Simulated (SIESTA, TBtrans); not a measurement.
# Transport through 5 atomic layers of InAs(001), As-terminated, between W(100) leads (relaxed at zero bias, lead layers held), part 2 of 3

Which level of theory is enough for the transmission of 5 atomic layers of InAs(001), As-terminated, between W(100) leads (relaxed at zero bias, lead layers held)? The current runs along the third cell vector; the first and last atoms are layers of the leads.

SIESTA 5.4.2 and TBtrans 5.4.2; PBE, numerical atomic orbitals (DZP), PseudoDojo norm-conserving files converted to PSML; other levels are named step by step (the session's first sound run).

So far. Step 2 (Relaxing the channel): The path lists 9 of the run's 10 geometries; the energy of the last one is missing from the table. From the first geometry to the last the energy changes by -1.36 eV. Step 3 (One principal layer of the lead): SIESTA lists orbital radii in bohr. The longest on the lead's atoms, 6.68 bohr, is 3.54 Å, so two such orbitals overlap up to 7.07 Å; the nearest atoms of layers two apart are 8.26 Å apart.

**4. Self-consistent junction, 0 V, case PBE, DZP, periodic**

This step: PBE, numerical atomic orbitals (DZP), PseudoDojo norm-conserving files converted to PSML; periodic run of the junction (SIESTA 5.4.2).

System of this step: 5 atomic layers of InAs(001), As-terminated, between W(100) leads as built, then relaxed. The cell holds 31 atoms: 26 W, 3 As and 2 In. Its edges and angles: a = 4.497 Å, b = 4.497 Å, c = 28.748 Å, α = 90.0°, β = 90.0°, γ = 90.0°. Regions: left electrode layer, 8 atoms (8 W); scattering region, 15 atoms (10 W, 3 As and 2 In); right electrode layer, 8 atoms (8 W). The structure's axis is c.

The junction runs as a periodic cell, and its Hamiltonian is saved for the transmission.

Contents of DEV.fdf:

```
SystemLabel DEV
NumberOfAtoms 31
NumberOfSpecies 3
%block ChemicalSpeciesLabel
  1 74 W
  2 33 As
  3 49 In
%endblock ChemicalSpeciesLabel
LatticeConstant 1.0 Ang
%block LatticeVectors
  4.497199 0.000000 0.000000
  0.000000 4.497199 0.000000
  0.000000 0.000000 28.747923
%endblock LatticeVectors
AtomicCoordinatesFormat Ang
%block AtomicCoordinatesAndAtomicSpecies
  0.000000 0.000000 0.795000 1
  2.248600 2.248600 0.795000 1
  2.248600 0.000000 2.385000 1
  0.000000 2.248600 2.385000 1
  0.000000 0.000000 3.975000 1
  2.248600 2.248600 3.975000 1
  2.248600 0.000000 5.565000 1
  0.000000 2.248600 5.565000 1
  0.000001 0.000000 7.132909 1
  2.248600 2.248600 7.208342 1
  2.248600 0.000000 8.710192 1
  0.000000 2.248600 8.668514 1
  0.000000 0.000000 10.081026 2
  2.248600 0.000000 11.999463 3
  2.248600 2.248600 13.581428 2
  0.000000 2.248600 15.159373 3
  -0.000000 0.000000 17.072095 2
  2.248600 0.000000 18.490265 1
  0.000000 2.248600 18.448247 1
  0.000000 0.000000 20.028039 1
  2.248600 2.248600 19.949919 1
  2.248600 0.000000 21.604835 1
  0.000000 2.248600 21.610776 1
  0.000000 0.000000 23.182923 1
  2.248600 2.248600 23.182923 1
  2.248600 0.000000 24.772923 1
  0.000000 2.248600 24.772923 1
  0.000000 0.000000 26.362923 1
  2.248600 2.248600 26.362923 1
  2.248600 0.000000 27.952923 1
  0.000000 2.248600 27.952923 1
%endblock AtomicCoordinatesAndAtomicSpecies
XC.Functional GGA
XC.Authors PBE
PAO.BasisSize DZP
PAO.EnergyShift 0.01 Ry
PAO.SplitNorm 0.15
Mesh.Cutoff 300 Ry
ElectronicTemperature 300 K
Spin non-polarized
MaxSCFIterations 200
SCF.MustConverge true
SCF.DM.Tolerance 0.0001
SCF.H.Tolerance 0.001 eV
SCF.Mixer.Method Pulay
SCF.Mixer.Weight 0.05
SCF.Mixer.History 10
WriteMullikenPop 1
%block kgrid.MonkhorstPack
  6 0 0 0.0
  0 6 0 0.0
  0 0 2 0.0
%endblock kgrid.MonkhorstPack
%block TS.Elecs
  Left
  Right
%endblock TS.Elecs
%block TS.Elec.Left
  HS ELEC.TSHS
  DM-init bulk
  chemical-potential Left
  semi-inf-direction -A3
  electrode-position 1
  bulk true
  Eta 0.0001 eV
  Out-of-core true
  tbt.Out-of-core false
%endblock TS.Elec.Left
%block TS.Elec.Right
  HS ELEC.TSHS
  DM-init bulk
  chemical-potential Right
  semi-inf-direction +A3
  electrode-position end -1
  bulk true
  Eta 0.0001 eV
  Out-of-core true
  tbt.Out-of-core false
%endblock TS.Elec.Right
%block TS.ChemPots
  Left
  Right
%endblock TS.ChemPots
%block TS.ChemPot.Left
  mu V/2
  contour.eq
    begin
      C-Left
      T-Left
    end
%endblock TS.ChemPot.Left
%block TS.Contour.C-Left
  part circle
  from -100.0 eV + V/2 to -10 kT + V/2
  points 40
  method g-legendre
%endblock TS.Contour.C-Left
%block TS.Contour.T-Left
  part tail
  from prev to inf
  points 10
  method g-fermi
%endblock TS.Contour.T-Left
%block TS.ChemPot.Right
  mu -V/2
  contour.eq
    begin
      C-Right
      T-Right
    end
%endblock TS.ChemPot.Right
%block TS.Contour.C-Right
  part circle
  from -100.0 eV - V/2 to -10 kT - V/2
  points 40
  method g-legendre
%endblock TS.Contour.C-Right
%block TS.Contour.T-Right
  part tail
  from prev to inf
  points 10
  method g-fermi
%endblock TS.Contour.T-Right
TS.Elecs.Neglect.Principal true
TS.Contours.Eq.Pole 2.5 eV
%block TS.Contours.nEq
  neq
%endblock TS.Contours.nEq
%block TS.Contour.nEq.neq
  part line
  from -|V|/2 - 5 kT to |V|/2 + 5 kT
  delta 0.02 eV
  method mid-rule
%endblock TS.Contour.nEq.neq
Diag.ParallelOverK true
SaveElectrostaticPotential true
DM.UseSaveDM true
SolutionMethod diagon
TS.HS.Save true
```

Command:

```console
OMP_NUM_THREADS=1 mpirun -n 4 siesta DEV.fdf > periodic.scf0.out
```

What it wrote:

```text
[set-up: chosen lines alone; mixer, timer, moment and ruler lines and repeats of a warning are left out throughout]
                           *  WELCOME TO SIESTA  *
reinit: Reading from file DEV.fdf
reinit: System Label: DEV
Semicore shell(s) with  8 electrons included in the valence for W
Semicore shell(s) with 10 electrons included in the valence for As
Semicore shell(s) with 10 electrons included in the valence for In
# WARNING: This information might be incomplete!
siesta: System type = bulk
initatomlists: Number of atoms, orbitals, and projectors:     31   584   922
redata: Spin configuration                          = none
redata: Mesh Cutoff                                 =   300.0000 Ry
redata: Max. number of SCF Iter                     =      200
Total number of electrons:   435.000000
siesta: k-grid: Number of k-points = 46
Attempting to read DM from file... Failed...
InitMesh: MESH = 48 x 48 x 300 = 691200
InitMesh: Mesh cutoff (required, used) =   300.000   300.976 Ry
[...]
iscf     Eharris(eV)        E_KS(eV)     FreeEng(eV)     dDmax    Ef(eV) dHmax(eV)
   scf:    1   -65665.871287   -65843.032205   -65843.069246  1.388228 -2.244949 40.353710
   scf:    2   -63848.275095   -65302.253961   -65302.308871  0.435680 -2.451207126.754606
   scf:    3   -65807.406758   -65891.623176   -65891.648653  0.463110 -2.424106 15.991102
   scf:    4   -65898.943777   -65896.109116   -65896.137624  0.055774 -2.487122 10.175443
   scf:    5   -65897.763821   -65897.332955   -65897.362480  0.021806 -2.507567  8.687543
   scf:    6   -65904.916171   -65901.550513   -65901.584157  0.074720 -2.634123  3.893453
   scf:    7   -65911.639286   -65908.027172   -65908.056456  0.233812 -3.084417  4.957495
   scf:    8   -65909.628648   -65909.038687   -65909.066200  0.031827 -3.115828  2.126792
   scf:    9   -65909.169696   -65909.236261   -65909.263580  0.027096 -3.151668  1.622197
   scf:   10   -65908.866985   -65909.209613   -65909.237886  0.021937 -3.184708  2.143295
   scf:   11   -65909.029299   -65909.284248   -65909.311828  0.017713 -3.169535  1.304815
   scf:   12   -65909.254034   -65909.332158   -65909.359936  0.015868 -3.191026  0.639498
   scf:   13   -65909.356249   -65909.349239   -65909.376896  0.004600 -3.187777  0.289843
   scf:   14   -65909.350773   -65909.350577   -65909.378334  0.001646 -3.187358  0.202469
   scf:   15   -65909.348067   -65909.350668   -65909.378334  0.002162 -3.186504  0.148647
   scf:   16   -65909.352355   -65909.351939   -65909.379709  0.001543 -3.187702  0.035432
   scf:   17   -65909.352166   -65909.352076   -65909.379877  0.000894 -3.188582  0.020572
   scf:   18   -65909.352158   -65909.352119   -65909.379932  0.000326 -3.188769  0.020186
   scf:   19   -65909.352203   -65909.352165   -65909.379994  0.000482 -3.188986  0.012464
   scf:   20   -65909.352210   -65909.352189   -65909.380022  0.000250 -3.188941  0.009018
   scf:   21   -65909.352217   -65909.352205   -65909.380045  0.000340 -3.188956  0.005758
   scf:   22   -65909.352216   -65909.352211   -65909.380052  0.000170 -3.188969  0.002103
   scf:   23   -65909.352217   -65909.352214   -65909.380054  0.000072 -3.189052  0.002992
   scf:   24   -65909.352219   -65909.352217   -65909.380055  0.000057 -3.189118  0.002056
   scf:   25   -65909.352218   -65909.352217   -65909.380056  0.000059 -3.189193  0.002089
   scf:   26   -65909.352227   -65909.352222   -65909.380057  0.000106 -3.189317  0.000677
   scf:   27   -65909.352225   -65909.352224   -65909.380057  0.000027 -3.189354  0.000259
SCF Convergence by DM+H criterion
max |DM_out - DM_in|         :     0.0000273273
max |H_out - H_in|      (eV) :     0.0002588797
SCF cycle converged after 27 iterations
[...]
siesta: E_KS(eV) =           -65909.3522
[...]
Max    0.409701    constrained
[...]
siesta: Final energy (eV):
siesta:  Band Struct. =  -13213.942604
siesta:       Kinetic =   22835.491430
siesta:       Hartree =   39912.199466
siesta:         Edftu =       0.000000
siesta:       Eso     =       0.000000
siesta:    Ext. field =       0.000000
siesta:         Exch. =  -13783.015054
siesta:         Corr. =    -956.110072
siesta:     Bulk bias =       0.000000
siesta:   Exch.-corr. =  -14739.125126
siesta:  Ion-electron = -105881.096562
siesta:       Ion-ion =   -8036.821431
siesta:       Ekinion =       0.000000
siesta: D3 dispersion =       0.000000
siesta:         Total =  -65909.352224
siesta:         Fermi =      -3.189354
siesta: Atomic forces (eV/Ang):
siesta:      1    0.000009    0.000009    0.002822
siesta:      2   -0.000008   -0.000008    0.036696
siesta:      3   -0.000007    0.000009    0.005318
siesta:      4    0.000009   -0.000008   -0.127499
siesta:      5    0.000009    0.000009    0.230680
siesta:      6   -0.000025   -0.000025    0.409701
siesta:      7   -0.000002    0.000008    0.029114
siesta:      8    0.000008   -0.000007   -0.151165
siesta:      9   -0.000006    0.000008   -0.301279
siesta:     10   -0.000001   -0.000007   -0.095867
siesta:     11    0.000004    0.000003    0.051393
siesta:     12    0.000003   -0.000005    0.142157
siesta:     13    0.000005    0.000003    0.019706
siesta:     14   -0.000001    0.000002   -0.122251
siesta:     15   -0.000002   -0.000002   -0.009829
siesta:     16    0.000002   -0.000001    0.126151
siesta:     17    0.000003    0.000005    0.035376
siesta:     18   -0.000005    0.000003   -0.109574
siesta:     19    0.000003   -0.000007    0.004875
siesta:     20    0.000008    0.000009    0.335562
siesta:     21   -0.000007   -0.000007    0.176553
siesta:     22   -0.000008    0.000008   -0.077001
siesta:     23    0.000008   -0.000007   -0.368080
siesta:     24    0.000009    0.000009   -0.108939
siesta:     25   -0.000008   -0.000008   -0.307772
siesta:     26   -0.000008    0.000009    0.182327
siesta:     27    0.000009   -0.000008    0.059460
siesta:     28    0.000009    0.000009   -0.011244
siesta:     29   -0.000007   -0.000007   -0.044894
siesta:     30   -0.000008    0.000009    0.047081
siesta:     31    0.000009   -0.000007   -0.042947
siesta: ----------------------------------------
siesta:    Tot    0.000004   -0.000004    0.016631
[...]
WARNING: BASIS_ENTHALPY and BASIS_HARRIS_ENTHALPY files are deprecated. They will be removed in future releases.
[...]
Mulliken Atomic Populations:
Atom #   charge [q] valence [e]  Species
     1    -0.002668   14.002668  W
     2    -0.004446   14.004446  W
     3     0.001982   13.998018  W
     4     0.003575   13.996425  W
     5    -0.003563   14.003563  W
     6    -0.012428   14.012428  W
     7     0.008198   13.991802  W
     8     0.007294   13.992706  W
     9    -0.074622   14.074622  W
    10    -0.109659   14.109659  W
    11     0.287634   13.712366  W
    12     0.360124   13.639876  W
    13    -0.328925   15.328925  As
    14    -0.281235   13.281235  In
    15     0.294655   14.705345  As
    16    -0.283086   13.283086  In
    17    -0.327563   15.327563  As
    18     0.357137   13.642863  W
    19     0.285134   13.714866  W
    20    -0.070256   14.070256  W
    21    -0.105594   14.105594  W
    22     0.007885   13.992115  W
    23     0.008848   13.991152  W
    24    -0.008418   14.008418  W
    25    -0.017265   14.017265  W
    26     0.005890   13.994110  W
    27     0.004542   13.995458  W
    28    -0.002865   14.002865  W
    29    -0.004659   14.004659  W
    30     0.002142   13.997858  W
    31     0.002212   13.997788  W
--------------------
 Total     0.000000
[...]
Job completed
Job completed
```

It took 4 min on 4 MPI ranks of Arm Neoverse V2, shared host; peak memory 1.6 GiB.

This step gave:

| Quantity | Value |
| --- | --- |
| free energy | -65909.3801 eV |
| Fermi energy | -3.189 eV |
| orbitals | 584 |
| lead step | 0.05567 eV |

This run is periodic; the leads' self-energies come in only at the next step. Counted from each run's Fermi level, the end layer's on-site energies lie 0.056 eV from those of the bulk electrode, a step that scatters a little. The largest force on an atom between the electrode layers is 0.37 eV/Å.

**5. Transmission at zero bias, case PBE, DZP, periodic**

This step: PBE, numerical atomic orbitals (DZP), PseudoDojo norm-conserving files converted to PSML; Hamiltonian of the periodic cell between leads' self-energies (TBtrans 5.4.2).

With the Hamiltonian fixed, the transmission follows on an energy grid along the real axis; no further self-consistency is needed.

Contents of TBT.fdf:

```
TS.Voltage 0 eV
TBT.HS DEV.TSHS
%block TBT.k
  12 0 0 0.0
  0 12 0 0.0
  0 0 1 0.0
%endblock TBT.k
%block TBT.Contour.line
  from -1.02 eV to 1.02 eV
  delta 0.04 eV
  method mid-rule
%endblock TBT.Contour.line
TBT.T.Bulk true
TBT.DOS.Gf true
TBT.T.Eig 0
TBT.Elecs.Eta 0.0001 eV
%include DEV.fdf
```

Command:

```console
OMP_NUM_THREADS=1 mpirun -n 4 tbtrans TBT.fdf > periodic.tbt0.out
```

What it wrote:

```text
[set-up: chosen lines alone; mixer, timer, moment and ruler lines and repeats of a warning are left out throughout]
                           *  WELCOME TO TBtrans  *
reinit: Reading from file TBT.fdf
reinit: System Label: DEV
tbt: Number of transport k-points = 74
tbt: Electronic temperature (reference)             =  300.0000 K
tbt: No applied bias
tbt:           >> Electrodes <<
tbt: >> Left
tbt:   Chemical shift                               =    0.000000 eV
tbt:   Electronic temperature                       =  300.000000 K
tbt:   Electrode self-energy imaginary Eta          =  0.1000E-03 eV
tbt: >> Right
tbt:   Chemical shift                               =    0.000000 eV
tbt:   Electronic temperature                       =  300.000000 K
tbt:   Electrode self-energy imaginary Eta          =  0.1000E-03 eV
ts:              >> TBtrans contour <<
 Left principal cell is perfect!
 Right principal cell is perfect!
Region (15): [A]-device
  [ 9 -- 23 ]
  [ 1 -- 8 ]
  [ 9 -- 14 ]
  [ 24 -- 31 ]
  [ 16 -- 23 ]
Region (3): [TRI] device region
tbt: [memory] sum of electrode and sparse: 19.450 MB
tbt: Estimated file size of DEV.TBT.nc: 8.460 MB
[...]
Currents (ensure entire Fermi function window):
Left -> Right, V [V] / I [A]:  0.00000     V /  0.00000     A
Left -> Right, V [V] / P [W]:  0.00000     V /  0.00000     W
```

Elapsed: 5.2 min, on 4 MPI ranks; peak memory 0.26 GiB.

Numbers from this step:

| Item | Value |
| --- | --- |
| transmission at the Fermi level | 0.1492 |
| open channels of the lead | 2.568 |
| conductance | 0.1544 G₀ |
| conductance per area | 5.91e13 S/m² |

One spin. The transmission by energy, zero at the Fermi level:

| energy (eV) | transmission |
| --- | --- |
| -1.000 | 0.124 |
| -0.920 | 0.124 |
| -0.880 | 0.139 |
| -0.800 | 0.164 |
| -0.720 | 0.233 |
| -0.640 | 0.125 |
| -0.600 | 0.104 |
| -0.520 | 0.0917 |
| -0.480 | 0.231 |
| -0.440 | 0.104 |
| -0.360 | 0.0563 |
| -0.320 | 0.0916 |
| -0.240 | 0.117 |
| -0.200 | 0.189 |
| -0.160 | 0.174 |
| -0.120 | 0.152 |
| -0.040 | 0.127 |
| 0.000 | 0.149 |
| 0.040 | 0.179 |
| 0.120 | 0.191 |
| 0.160 | 0.212 |
| 0.240 | 0.184 |
| 0.320 | 0.229 |
| 0.360 | 0.232 |
| 0.440 | 0.196 |
| 0.520 | 0.156 |
| 0.600 | 0.213 |
| 0.640 | 0.278 |
| 0.720 | 0.336 |
| 0.800 | 0.430 |
| 0.880 | 0.568 |
| 0.920 | 0.563 |
| 1.000 | 0.603 |

At the mean Fermi level; k in fractions of b1, b2. Transmission by k, the first 40 of 74 rows:

| k1 | k2 | weight | t |
| --- | --- | --- | --- |
| -0.4167 | 0 | 0.01389 | 0.473 |
| -0.3333 | 0 | 0.01389 | 0.4498 |
| -0.25 | 0 | 0.01389 | 0.6037 |
| -0.1667 | 0 | 0.01389 | 0.08673 |
| -0.08333 | 0 | 0.01389 | 0.01046 |
| 0 | 0 | 0.006944 | 0.007243 |
| 0.5 | 0 | 0.006944 | 7.62e-7 |
| -0.4167 | 0.08333 | 0.01389 | 0.3386 |
| -0.3333 | 0.08333 | 0.01389 | 0.2441 |
| -0.25 | 0.08333 | 0.01389 | 0.2819 |
| -0.1667 | 0.08333 | 0.01389 | 0.133 |
| -0.08333 | 0.08333 | 0.01389 | 0.0222 |
| 0 | 0.08333 | 0.01389 | 0.01026 |
| 0.08333 | 0.08333 | 0.01389 | 0.0222 |
| 0.1667 | 0.08333 | 0.01389 | 0.133 |
| 0.25 | 0.08333 | 0.01389 | 0.2819 |
| 0.3333 | 0.08333 | 0.01389 | 0.2441 |
| 0.4167 | 0.08333 | 0.01389 | 0.3386 |
| 0.5 | 0.08333 | 0.01389 | 5.39e-7 |
| -0.4167 | 0.1667 | 0.01389 | 0.007802 |
| -0.3333 | 0.1667 | 0.01389 | 0.003323 |
| -0.25 | 0.1667 | 0.01389 | 0.2577 |
| -0.1667 | 0.1667 | 0.01389 | 5.00e-4 |
| -0.08333 | 0.1667 | 0.01389 | 0.1371 |
| 0 | 0.1667 | 0.01389 | 0.09305 |
| 0.08333 | 0.1667 | 0.01389 | 0.1371 |
| 0.1667 | 0.1667 | 0.01389 | 5.00e-4 |
| 0.25 | 0.1667 | 0.01389 | 0.2577 |
| 0.3333 | 0.1667 | 0.01389 | 0.003323 |
| 0.4167 | 0.1667 | 0.01389 | 0.007802 |
| 0.5 | 0.1667 | 0.01389 | 8.33e-9 |
| -0.4167 | 0.25 | 0.01389 | 0.1513 |
| -0.3333 | 0.25 | 0.01389 | 0.004568 |
| -0.25 | 0.25 | 0.01389 | 2.94e-4 |
| -0.1667 | 0.25 | 0.01389 | 0.2725 |
| -0.08333 | 0.25 | 0.01389 | 0.3185 |
| 0 | 0.25 | 0.01389 | 0.6397 |
| 0.08333 | 0.25 | 0.01389 | 0.3185 |
| 0.1667 | 0.25 | 0.01389 | 0.2725 |
| 0.25 | 0.25 | 0.01389 | 2.94e-4 |

Mulliken DOS an atom, one spin over height of the atomic layer and energy from the Fermi level.

Ten even steps from '0' (0.08 states/eV) to '9' (4.98 states/eV), each cell a mean:
```
0000000019
0000000004
0000000002
0000000002
0000000003
0000000002
0000000001
0000000001
0000000001
0000000000
2655110302
0000000000
0000000001
0100000101
0000000000
0100000100
0200001911
0200000101
0100000101
0000000001
0000000001
0000000001
```
Columns: height of the atomic layer (Å) from 7.17 to 21.6 (not evenly spaced); rows upwards: energy from the Fermi level (eV) from -1 to 1.

One spin. The open channels of the lead by energy, zero at the Fermi level:

| energy (eV) | open channels of the lead |
| --- | --- |
| -1.000 | 2.68 |
| -0.960 | 2.68 |
| -0.880 | 2.65 |
| -0.840 | 2.65 |
| -0.800 | 2.54 |
| -0.720 | 2.49 |
| -0.680 | 2.46 |
| -0.640 | 2.43 |
| -0.560 | 2.46 |
| -0.520 | 2.49 |
| -0.440 | 2.35 |
| -0.400 | 2.29 |
| -0.360 | 2.24 |
| -0.280 | 2.18 |
| -0.240 | 2.29 |
| -0.200 | 2.32 |
| -0.120 | 2.32 |
| -0.080 | 2.37 |
| -0.040 | 2.33 |
| 0.000 | 2.57 |
| 0.040 | 2.60 |
| 0.080 | 2.60 |
| 0.120 | 2.68 |
| 0.200 | 2.87 |
| 0.240 | 2.93 |
| 0.280 | 3.21 |
| 0.360 | 3.23 |
| 0.400 | 3.37 |
| 0.440 | 3.60 |
| 0.520 | 3.62 |
| 0.560 | 3.61 |
| 0.640 | 3.82 |
| 0.680 | 4.21 |
| 0.720 | 4.22 |
| 0.800 | 4.44 |
| 0.840 | 4.44 |
| 0.880 | 4.61 |
| 0.960 | 4.69 |
| 1.000 | 4.69 |

One spin; device region. Table of density of states, device by energy, zero at the Fermi level; read off at these points:

energy (eV), density of states, device (states/eV) and a bar:
```
   -1.000        4.0 
   -0.920        4.1 #
   -0.800        5.6 ##
   -0.720        7.1 ###
   -0.600        9.2 ####
   -0.520       27.2 ################
   -0.440        7.9 ###
   -0.320        4.0 
   -0.240        3.8 
   -0.200        9.7 ####
   -0.160        3.9 
   -0.040        3.3 
    0.000        4.0 
    0.040       47.6 ##############################
    0.160        5.3 #
    0.240        5.0 #
    0.320        5.7 ##
    0.440        6.3 ##
    0.520        5.9 ##
    0.600        8.5 ####
    0.720        5.9 ##
    0.800        6.6 ##
    0.920       11.4 #####
    1.000       16.5 #########
```

The conductance is 0.154 G0. The layers next to the electrodes carry up to 3.3 times the density of states of their neighbours, as a mean over the energy window, which a clean join to the bulk electrodes would not give, so these densities of states aren't the junction's own. In two junctions of this kind that were run again with their own Hamiltonian in the electrode layers, the excess vanished and the conductance moved by 4 and 5 % (one of them with a smaller broadening too); single k-points can move more. By hand: With G0 = 2e²/h = 77.48 µS, G = 0.154 × 77.48 µS = 12.0 µS, a resistance of 83.6 kΩ a cell. Per area that is a resistance of 0.0169 Ω µm², or 15.9 fΩ m² once the contact resistance of the lead's 2.506 channels (thermal mean) is taken off.

(Part 2 of 3 ends here.)

[Logs are printed without paths, hosts, clocks, repeated set-up lines and the standing remarks that a program may print on its own settings, such as how far it seeks lower states.]

[Hosts, paths, dates, database ids (printed as entryN), source tags and the programs' standing remarks are cut or masked in the printed files.]

[The hand estimate by Mott's formula is printed only where it lies within 25 % of the full integral.]
